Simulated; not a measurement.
```
! title: H-type MoS2 bilayer (3R stacking) in a perpendicular field
! method: plane-wave DFT, PBE-D3(BJ), built-in PAW (and 1 further level or step)
! program: unnamed code
! settings of one run: cutoff 420 eV, 18×18×1 k-mesh, smearing width 0.02585 eV, 2 layers, stack H-type MoS2 bilayer (3R stacking), PAW set soft 2
! cost: 12 runs, 13 min in all on 2 threads of Intel Xeon at 2.50GHz (Skylake/Cascade Lake), shared host (the runs of this entry)
! notes: The program’s warnings: xc potential rough in thin density. Semilocal functionals give gaps that are too small, and excitons are not included. Spin-orbit coupling is left out, which matters for the bands of elements this heavy.
! gap without field: 1.19 eV
! ionisation energy, upper face: 5.34 eV
! electron affinity, upper face: 4.15 eV
! step between the vacuum levels: -0.0789 eV
! equivalent conductor thickness, atoms held: 10.3 Å
CELL_PARAMETERS angstrom
3.15351 0.00000 0.00000
-1.57675 2.73102 0.00000
0.00000 0.00000 27.15275
ATOMIC_POSITIONS crystal
S 0.33333 0.66667 0.33146
Mo 0.00000 0.00000 0.38919
S 0.33333 0.66667 0.44678
S 0.66667 0.33333 0.55321
Mo 0.33333 0.66667 0.61084
S 0.66667 0.33333 0.66854
```

```
! title: WSi2N4 bilayer (AB) in a perpendicular field
! method: plane-wave DFT, PBE-D3(BJ), built-in PAW (and 1 further level or step)
! program: unnamed code
! settings of one run: cutoff 420 eV, 18×18×1 k-mesh, Fermi-Dirac occupations, smearing width 0.02585 eV, 2 layers, stack WSi2N4 bilayer (AB), PAW set soft 2
! cost: 6 runs, 10 min in all on 4 threads of Intel Xeon at 2.50GHz (Skylake/Cascade Lake), shared host (the runs of this entry)
! notes: The program’s warnings: xc potential rough in thin density. Semilocal functionals give gaps that are too small, and excitons are not included. Spin-orbit coupling is left out, which matters for the bands of elements this heavy. The outer anions sit over the metal atoms, one of several polytypes of such layers and not the lowest for every compound.
! gap without field: 2.23 eV
! ionisation energy, upper face: 5.17 eV
! electron affinity, upper face: 2.94 eV
! step between the vacuum levels: -0.152 eV
! equivalent conductor thickness, atoms held: 15.6 Å
CELL_PARAMETERS angstrom
2.88945 0.00000 0.00000
-1.44473 2.50234 0.00000
0.00000 0.00000 35.04666
ATOMIC_POSITIONS crystal
N 0.00000 0.00000 0.25680
Si 0.33333 0.66667 0.27173
N 0.33333 0.66667 0.32170
W 0.00000 0.00000 0.35776
N 0.33333 0.66667 0.39381
Si 0.33333 0.66667 0.44376
N 0.00000 0.00000 0.45853
N 0.33333 0.66667 0.54144
Si 0.66667 0.33333 0.55625
N 0.66667 0.33333 0.60619
W 0.33333 0.66667 0.64224
N 0.66667 0.33333 0.67830
Si 0.66667 0.33333 0.72827
N 0.33333 0.66667 0.74320
```

```
! title: Stack of 1T-MgBr2 under 1T-PtTe2, upper layer turned by 180° in a perpendicular field
! method: plane-wave DFT, PBE-D3(BJ), built-in PAW (and 1 further level or step)
! program: unnamed code
! settings of one run: cutoff 420 eV, 12×12×1 k-mesh, smearing width 0.02585 eV, 2 layers, stack of 1T-MgBr2 under 1T-PtTe2, upper layer turned by 180°, PAW set soft 2
! cost: 4 runs, 5.5 min in all on 4 threads of Intel Xeon at 2.50GHz (Skylake/Cascade Lake), shared host (the runs of this entry)
! notes: The program’s warnings: xc potential rough in thin density. Semilocal functionals give gaps that are too small, and excitons are not included. Spin-orbit coupling is left out, which matters for the bands of elements this heavy.
! gap without field: 0.513 eV
! ionisation energy, upper face: 4.56 eV
! electron affinity, upper face: 4.05 eV
! step between the vacuum levels: 0.147 eV
! equivalent conductor thickness, atoms held: 9.87 Å
CELL_PARAMETERS angstrom
3.92691 0.00000 0.00000
-1.96346 3.40081 0.00000
0.00000 0.00000 27.08117
ATOMIC_POSITIONS crystal
Br 0.66667 0.33333 0.33233
Mg 0.00000 0.00000 0.38692
Br 0.33333 0.66667 0.44131
Te 0.66667 0.33333 0.56202
Pt 0.33333 0.66667 0.61473
Te 0.00000 0.00000 0.66767
```

[Logs are printed without paths, hosts, clocks, repeated set-up lines and the standing remarks that a program may print on its own settings, such as how far it seeks lower states.]

[Hosts, paths, dates, database ids (printed as entryN), source tags and the programs' standing remarks are cut or masked in the printed files.]

[Maps of the electrostatic potential energy from the program leave out the sawtooth potential of an applied field or a dipole correction, so their vacuum need not be flat; planar profiles and work functions include it.]
